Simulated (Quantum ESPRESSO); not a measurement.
# Simulated XPS, UPS and emission spectra of Na3AsBr6, part 5 of 11

Wanted: projected DOS of Na3AsBr6, weighted into photoemission and X-ray emission spectra, at several levels of theory.

Quantum ESPRESSO 7.5; DFT, PBE, plane waves, ultrasoft GBRV pseudopotentials, scalar-relativistic (the session's first sound run).

So far. Step 5 (The base run: bands): At this level the gap is 2.48 eV on the path. Step 5 (The base run: bands): On this path the gap is indirect, 2.48 eV, with the valence top at W and the conduction bottom at L. The least direct gap is 2.70 eV.

## (6) With spin–orbit coupling: self-consistent run

This step: DFT, PBE, plane waves, norm-conserving PseudoDojo pseudopotentials, with spin-orbit coupling (Quantum ESPRESSO 7.5).

Spin–orbit coupling splits and shifts levels of heavy atoms, so the bands are solved again with spinors.

File scf.in:

```
&control
  calculation = 'scf'
  prefix = 'pes'
  outdir = './tmp'
  pseudo_dir = './pp'
  tprnfor = .true.
  tstress = .true.
/
&system
  ibrav = 0
  nat = 10
  ntyp = 3
  ecutwfc = 88.0
  ecutrho = 352.0
  occupations = 'smearing'
  nbnd = 132
  smearing = 'fd'
  degauss = 0.00147
  noncolin = .true.
  lspinorb = .true.
/
&electrons
  conv_thr = 6e-08
  mixing_beta = 0.5
  electron_maxstep = 120
/
ATOMIC_SPECIES
Br 79.9040 Br.upf
As 74.9216 As.upf
Na 22.9898 Na.upf
CELL_PARAMETERS angstrom
 0.000000000 5.507640000 5.507640000
 5.507640000 0.000000000 5.507640000
 5.507640000 5.507640000 0.000000000
ATOMIC_POSITIONS crystal
Br 0.759626000 0.759626000 0.240374000
Br 0.759626000 0.240374000 0.759626000
Br 0.240374000 0.759626000 0.240374000
Br 0.240374000 0.759626000 0.759626000
Br 0.240374000 0.240374000 0.759626000
Br 0.759626000 0.240374000 0.240374000
As 0.000000000 0.000000000 0.000000000
Na 0.500000000 0.500000000 0.500000000
Na 0.250000000 0.250000000 0.250000000
Na 0.750000000 0.750000000 0.750000000
K_POINTS automatic
4 4 4 0 0 0
```

Started as:

```sh
$ OMP_NUM_THREADS=1 mpirun -n 4 pw.x -nk 4 -in scf.in > scf.out
```

The program printed:

```text
[banner, memory and clock lines left out]
Program PWSCF v.7.5 starts

          URL

     Message from routine setup:
     using ibrav=0 with symmetry is DISCOURAGED, use correct ibrav instead

     G-vector sticks info

     bravais-lattice index     =            0
     lattice parameter (alat)  =      14.7190  a.u.
     unit-cell volume          =    2254.8790 (a.u.)^3
     number of atoms/cell      =           10
     number of atomic types    =            3
     number of electrons       =        84.00
     number of Kohn-Sham states=          132
     kinetic-energy cutoff     =      88.0000  Ry
     charge density cutoff     =     352.0000  Ry
     scf convergence threshold =      6.0E-08
     mixing beta               =       0.5000
     number of iterations used =            8  plain     mixing
     Exchange-correlation= PBE
                           (   1   4   3   4   0   0   0)
     Non magnetic calculation with spin-orbit

     celldm(1)=  14.719037  celldm(2)=   0.000000  celldm(3)=   0.000000
     celldm(4)=   0.000000  celldm(5)=   0.000000  celldm(6)=   0.000000

     crystal axes: (cart. coord. in units of alat)
               a(1) = (   0.000000   0.707107   0.707107 )
               a(2) = (   0.707107   0.000000   0.707107 )
               a(3) = (   0.707107   0.707107   0.000000 )

     reciprocal axes: (cart. coord. in units 2 pi/alat)
               b(1) = ( -0.707107  0.707107  0.707107 )
               b(2) = (  0.707107 -0.707107  0.707107 )
               b(3) = (  0.707107  0.707107 -0.707107 )

     PseudoPot. # 1 for Br read from file:
     ./pp/Br.upf
     Pseudo is Norm-conserving + core correction, Zval =  7.0
     Generated using ONCVPSP code by D. R. Hamann
     Using radial grid of 1110 points, 10 beta functions with:
                l(1) =   0
                l(2) =   0
                l(3) =   1
                l(4) =   1
                l(5) =   1
                l(6) =   1
                l(7) =   2
                l(8) =   2
                l(9) =   2
               l(10) =   2

     PseudoPot. # 2 for As read from file:
     ./pp/As.upf
     Pseudo is Norm-conserving + core correction, Zval = 15.0
     Generated using ONCVPSP code by D. R. Hamann
     Using radial grid of 1358 points, 10 beta functions with:
                l(1) =   0
                l(2) =   0
                l(3) =   1
                l(4) =   1
                l(5) =   1
                l(6) =   1
                l(7) =   2
                l(8) =   2
                l(9) =   2
               l(10) =   2

     PseudoPot. # 3 for Na read from file:
     ./pp/Na.upf
     Pseudo is Norm-conserving, Zval =  9.0
     Generated using ONCVPSP code by D. R. Hamann
     Using radial grid of 1992 points,  6 beta functions with:
                l(1) =   0
                l(2) =   0
                l(3) =   1
                l(4) =   1
                l(5) =   1
                l(6) =   1

     atomic species   valence    mass     pseudopotential
     Br                7.00    79.90400     Br( 1.00)
     As               15.00    74.92160     As( 1.00)
     Na                9.00    22.98980     Na( 1.00)

     48 Sym. Ops., with inversion, found

   Cartesian axes

     site n.     atom                  positions (alat units)
         1        Br     tau(   1) = (   0.7071068   0.7071068   1.0742734  )
         2        Br     tau(   2) = (   0.7071068   1.0742734   0.7071068  )
         3        Br     tau(   3) = (   0.7071068   0.3399402   0.7071068  )
         4        Br     tau(   4) = (   1.0742734   0.7071068   0.7071068  )
         5        Br     tau(   5) = (   0.7071068   0.7071068   0.3399402  )
         6        Br     tau(   6) = (   0.3399402   0.7071068   0.7071068  )
         7        As     tau(   7) = (   0.0000000   0.0000000   0.0000000  )
         8        Na     tau(   8) = (   0.7071068   0.7071068   0.7071068  )
         9        Na     tau(   9) = (   0.3535534   0.3535534   0.3535534  )
        10        Na     tau(  10) = (   1.0606602   1.0606602   1.0606602  )

     number of k points=     8  Fermi-Dirac smearing, width (Ry)=  0.0015
                       cart. coord. in units 2pi/alat
        k(    1) = (   0.0000000   0.0000000   0.0000000), wk =   0.0156250
        k(    2) = (   0.1767767   0.1767767  -0.1767767), wk =   0.1250000
        k(    3) = (  -0.3535534  -0.3535534   0.3535534), wk =   0.0625000
        k(    4) = (   0.3535534   0.0000000   0.0000000), wk =   0.0937500
        k(    5) = (  -0.1767767  -0.5303301   0.5303301), wk =   0.3750000
        k(    6) = (   0.0000000  -0.3535534   0.3535534), wk =   0.1875000
        k(    7) = (  -0.7071068   0.0000000   0.0000000), wk =   0.0468750
        k(    8) = (  -0.7071068   0.3535534   0.0000000), wk =   0.0937500

     Dense  grid:   251351 G-vectors     FFT dimensions: (  90,  90,  90)

     Initial potential from superposition of free atoms

     starting charge      83.9808, renormalised to      84.0000
     Starting wfcs are   96 randomized atomic wfcs +   36 random wfcs

     per-process dynamical memory:   804.6 Mb

     Self-consistent Calculation

     iteration #  1     ecut=    88.00 Ry     beta= 0.50
     Davidson diagonalization with overlap
     ethr =  1.00E-02,  avg # of iterations =  7.9

     Threshold (ethr) on eigenvalues was too large:
     Diagonalizing with lowered threshold

     Davidson diagonalization with overlap
     c_bands:  2 eigenvalues not converged
     ethr =  4.51E-04,  avg # of iterations =  7.8

     total energy              =    -675.78012155 Ry
     estimated scf accuracy    <       0.37413306 Ry

     iteration #  2     ecut=    88.00 Ry     beta= 0.50
     Davidson diagonalization with overlap
     ethr =  4.45E-04,  avg # of iterations =  3.9

     total energy              =    -675.84450662 Ry
     estimated scf accuracy    <       0.16766148 Ry

     iteration #  3     ecut=    88.00 Ry     beta= 0.50
     Davidson diagonalization with overlap
     ethr =  2.00E-04,  avg # of iterations =  4.5

     total energy              =    -675.88181672 Ry
     estimated scf accuracy    <       0.01691400 Ry

     iteration #  4     ecut=    88.00 Ry     beta= 0.50
     Davidson diagonalization with overlap
     c_bands:  1 eigenvalues not converged
     ethr =  2.01E-05,  avg # of iterations = 10.0

     total energy              =    -675.88393238 Ry
     estimated scf accuracy    <       0.00129549 Ry

     iteration #  5     ecut=    88.00 Ry     beta= 0.50
     Davidson diagonalization with overlap
     ethr =  1.54E-06,  avg # of iterations = 10.1

     total energy              =    -675.88402896 Ry
     estimated scf accuracy    <       0.00004565 Ry

     iteration #  6     ecut=    88.00 Ry     beta= 0.50
     Davidson diagonalization with overlap
     ethr =  5.43E-08,  avg # of iterations =  2.0

     total energy              =    -675.88404253 Ry
     estimated scf accuracy    <       0.00000358 Ry

     iteration #  7     ecut=    88.00 Ry     beta= 0.50
     Davidson diagonalization with overlap
     ethr =  4.26E-09,  avg # of iterations =  2.0

     total energy              =    -675.88404349 Ry
     estimated scf accuracy    <       0.00000019 Ry

     iteration #  8     ecut=    88.00 Ry     beta= 0.50
     Davidson diagonalization with overlap
     ethr =  2.30E-10,  avg # of iterations =  2.1

     End of self-consistent calculation

          k = 0.0000 0.0000 0.0000 ( 31283 PWs)   bands (ev):

   -50.5161 -50.5161 -50.5161 -50.5161 -49.0208 -49.0208 -34.9785 -34.9785
   -34.9785 -34.9785 -34.2526 -34.2526 -34.2489 -34.2489 -34.2489 -34.2489
   -22.5338 -22.5338 -22.5337 -22.5337 -22.3544 -22.3544 -22.3544 -22.3544
   -22.3543 -22.3543 -22.3543 -22.3543 -21.0791 -21.0791 -20.9009 -20.9009
   -20.9009 -20.9009 -12.7217 -12.7217 -11.9050 -11.9050 -11.9016 -11.9016
   -11.9016 -11.9016 -11.6695 -11.6695 -11.6695 -11.6695  -8.1900  -8.1900
    -2.3560  -2.3560  -2.3560  -2.3560  -2.3045  -2.3045  -0.8693  -0.8693
    -0.8693  -0.8693  -0.6459  -0.6459   0.1448   0.1448   0.2626   0.2626
     0.2626   0.2626   0.3098   0.3098   0.4889   0.4889   0.4889   0.4889
     0.7329   0.7329   0.7871   0.7871   0.7871   0.7871   1.0980   1.0980
     1.3486   1.3486   1.3486   1.3486   4.3226   4.3226   4.4288   4.4288
     4.5253   4.5253   4.5253   4.5253   5.2024   5.2024   8.3790   8.3790
     8.3790   8.3790   8.4495   8.4495   8.4495   8.4495   8.4543   8.4543
     9.3789   9.3789   9.4956   9.4956   9.5372   9.5372   9.5372   9.5372
     9.6629   9.6629   9.6629   9.6629   9.7465   9.7465  10.2923  10.2923
    10.3199  10.3199  10.3199  10.3199  11.9564  11.9564  11.9564  11.9564
    11.9695  11.9695  12.6787  12.6789

          k = 0.1768 0.1768-0.1768 ( 31419 PWs)   bands (ev):

[...]
12.2376  12.2376  12.4366  12.4367

          k =-0.3536-0.3536 0.3536 ( 31410 PWs)   bands (ev):

[...]
11.8982  11.8982  12.1219  12.1222

          k = 0.3536 0.0000 0.0000 ( 31447 PWs)   bands (ev):

[...]
11.7033  11.7033  11.9604  11.9604

          k =-0.1768-0.5303 0.5303 ( 31450 PWs)   bands (ev):

[...]
11.6625  11.6625  11.9822  11.9822

          k = 0.0000-0.3536 0.3536 ( 31420 PWs)   bands (ev):

[...]
12.1409  12.1410  12.2809  12.2809

          k =-0.7071 0.0000 0.0000 ( 31476 PWs)   bands (ev):

[...]
11.7198  11.7211  11.7405  11.7412

          k =-0.7071 0.3536 0.0000 ( 31440 PWs)   bands (ev):

[...]
0.0443   0.0443   0.1663   0.1663   0.3486   0.3486   0.3835   0.3835
     0.4449   0.4449   0.5711   0.5711   0.6079   0.6079   0.9349   0.9349
     1.0160   1.0160   1.4114   1.4114   4.6421   4.6421   4.8663   4.8663
     4.9249   4.9249   6.1784   6.1784   6.1807   6.1807   7.2788   7.2788
     7.3943   7.3943   8.3840   8.3840   8.4051   8.4052   8.4290   8.4290
     8.5751   8.5751   9.2927   9.2927   9.5134   9.5134   9.5264   9.5264
    10.1889  10.1889  10.4094  10.4094  10.4170  10.4170  10.7814  10.7814
    11.0567  11.0567  11.1576  11.1577  11.1772  11.1772  11.2477  11.2478
    11.6840  11.6840  12.0859  12.0859

     the Fermi energy is     2.9422 ev

!    total energy              =    -675.88404358 Ry
     estimated scf accuracy    <          7.8E-09 Ry
     smearing contrib. (-TS)   =       0.00000000 Ry
     internal energy E=F+TS    =    -675.88404358 Ry

     The total energy is F=E-TS. E is the sum of the following terms:
     one-electron contribution =    -451.43300537 Ry
     hartree contribution      =     246.16984871 Ry
     xc contribution           =    -150.95544601 Ry
     ewald contribution        =    -319.66544091 Ry

     convergence has been achieved in   8 iterations

     Forces acting on atoms (cartesian axes, Ry/au):

     atom    1 type  1   force =    -0.00000000    0.00000000   -0.00020177
     atom    2 type  1   force =     0.00000000   -0.00020177   -0.00000000
     atom    3 type  1   force =    -0.00000000    0.00020177    0.00000000
     atom    4 type  1   force =    -0.00020177    0.00000000   -0.00000000
     atom    5 type  1   force =     0.00000000   -0.00000000    0.00020177
     atom    6 type  1   force =     0.00020177   -0.00000000    0.00000000
     atom    7 type  2   force =     0.00000000    0.00000000    0.00000000
     atom    8 type  3   force =     0.00000000   -0.00000000    0.00000000
     atom    9 type  3   force =    -0.00000000   -0.00000000   -0.00000000
     atom   10 type  3   force =     0.00000000    0.00000000    0.00000000

     Total force =     0.000494     Total SCF correction =     0.000198
     SCF correction compared to forces is large: reduce conv_thr to get better values

     Computing stress (Cartesian axis) and pressure

          total   stress  (Ry/bohr**3)                   (kbar)     P=       -0.56
  -0.00000381  -0.00000000  -0.00000000           -0.56       -0.00       -0.00
  -0.00000000  -0.00000381  -0.00000000           -0.00       -0.56       -0.00
  -0.00000000  -0.00000000  -0.00000381           -0.00       -0.00       -0.56

     XML data file, charge density, pseudopotentials, collected wavefunctions

                                        0.00s GPU  (     147 calls)
```

It took 3.5 min on 4 MPI ranks of AMD EPYC 9B45 (Zen 5), shared host.

Numbers from this step:

```
free energy       : -9195.8709 eV
Fermi energy      : 2.942 eV
pressure          : -0.05600 GPa
gap on the k-mesh : 2.414 eV
```

The run ends at a pressure of -0.06 GPa, with forces up to 0.0052 eV/Å.

(Continued in part 6 of 11.)

[Logs are printed without paths, hosts, clocks, repeated set-up lines and the standing remarks that a program may print on its own settings, such as how far it seeks lower states.]

[Hosts, paths, dates, database ids (printed as entryN), source tags and the programs' standing remarks are cut or masked in the printed files.]

[Maps of the electrostatic potential energy from the unnamed code leave out the sawtooth potential of an applied field or a dipole correction, so their vacuum need not be flat; work functions include it.]

[Peak lists hold at most the 14 tallest peaks of each spectrum; further lines can be left out.]
